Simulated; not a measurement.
## Mg3PbO (model cell, started as antiperovskite): vibrational entropy S against temperature, fitted and tested on a withheld row

System: Mg3PbO (model cell, started as antiperovskite), 1 Pb, 1 O and 3 Mg in the cell, space group Pm-3m. Cell as run: a = 4.326, b = 4.326, c = 4.326 Å, angles 90.0, 90.0, 90.0°, 5 atoms. From the study “Lattice dynamics of Mg3PbO (model cell, started as antiperovskite)”.

Method: DFT LDA, scalar-relativistic, plane waves, PAW; PAW set soft_1. Settings shared by all rows: cutoff 420 eV, 8×8×8 k-mesh, 4×4×4 q-mesh, Methfessel-Paxton occupations, smearing width 0.2 eV, PAW set soft 1. The program's warnings: eigensolver not converged. Spin-orbit coupling is left out, which can matter for the heavy elements here. A phonon run warned that its eigensolver left some bands unconverged in a pass. The starting cell was built on a prototype and not taken from a measurement, so the phase need not exist. These are harmonic frequencies at zero temperature: anharmonic shifts, linewidths and thermal expansion are left out.

Harmonic thermodynamic functions per atom, from the density of states. Interpolated from a 4×4×4 q mesh.

Computed values, one withheld:

```
temperature (K)  vibrational entropy S (J/mol-atom/K)
              0                                  0.00
             50                                  2.78
            100                                  9.08
            200                                 21.00
            300                                 29.81
            400                                 36.51
            500                                     ?
            600                                 46.26
            700                                 50.03
            800                                 53.31
            900                                 56.21
           1000                                 58.82
```

Q: Fit the rows given and predict the vibrational entropy S at temperature = 500 K.

**Law.** At high temperature the harmonic entropy is S = 3R [ln(T/θ₀) + 1] + b/T², with kθ₀ the geometric mean of ħω, so S − 3R ln T is a straight line in 1/T² (3R = 24.943 J/(mol K), T in K). Only rows from 300 K up are used. In symbols, S − 3R ln T = c0 + c1 (10⁴/T²), with vibrational entropy S in J/mol-atom/K.

**Fit.** Least squares on 7 rows: the means are 0.0371096 for 10⁴/T² and -113.207 for S − 3R ln T; the sums about the means are Sxx = 0.00829651 and Sxy = 0.0842907. So c1 = Sxy/Sxx = 10.1598 and c0 = -113.207 − c1 × 0.0371096 = -113.584.

| temperature (K) | 10⁴/T² | S − 3R ln T | computed | fit | computed − fit |
| --- | --- | --- | --- | --- | --- |
| 300 | 0.11111 | -112.4617 | 29.81 | 29.817 | -0.007 |
| 400 | 0.0625 | -112.9375 | 36.51 | 36.498 | 0.012 |
| 600 | 0.027778 | -113.3012 | 46.26 | 46.259 | 0.001 |
| 700 | 0.020408 | -113.3762 | 50.03 | 50.030 | 0.000 |
| 800 | 0.015625 | -113.4269 | 53.31 | 53.312 | -0.002 |
| 900 | 0.012346 | -113.4649 | 56.21 | 56.216 | -0.006 |
| 1000 | 0.01 | -113.4829 | 58.82 | 58.821 | -0.001 |

The intercept is 3R (1 − ln θ₀), so θ₀ = exp(1 − c0/3R) = 258 K, or 179 cm⁻¹.

**Prediction.** At temperature = 500 K, 10⁴/T² = 0.04, the fit gives S − 3R ln T = -113.1776, so the law predicts 41.836 J/mol-atom/K. The computed value is 41.84 J/mol-atom/K, within one unit of its last digit of the prediction. The row lies between fitted rows, so this is an interpolation.

Run time: 6.7 min on 8 threads of Arm Neoverse V2, shared host (DFPT phonons, LDA, Mg3PbO, 5 atoms, k-mesh 8×8×8, cutoff 420 eV, q-mesh 4×4×4).

[Logs are printed without paths, hosts, clocks, repeated set-up lines and the standing remarks that a program may print on its own settings, such as how far it seeks lower states.]

[Hosts, paths, dates, database ids (printed as entryN), source tags and the programs' standing remarks are cut or masked in the printed files.]
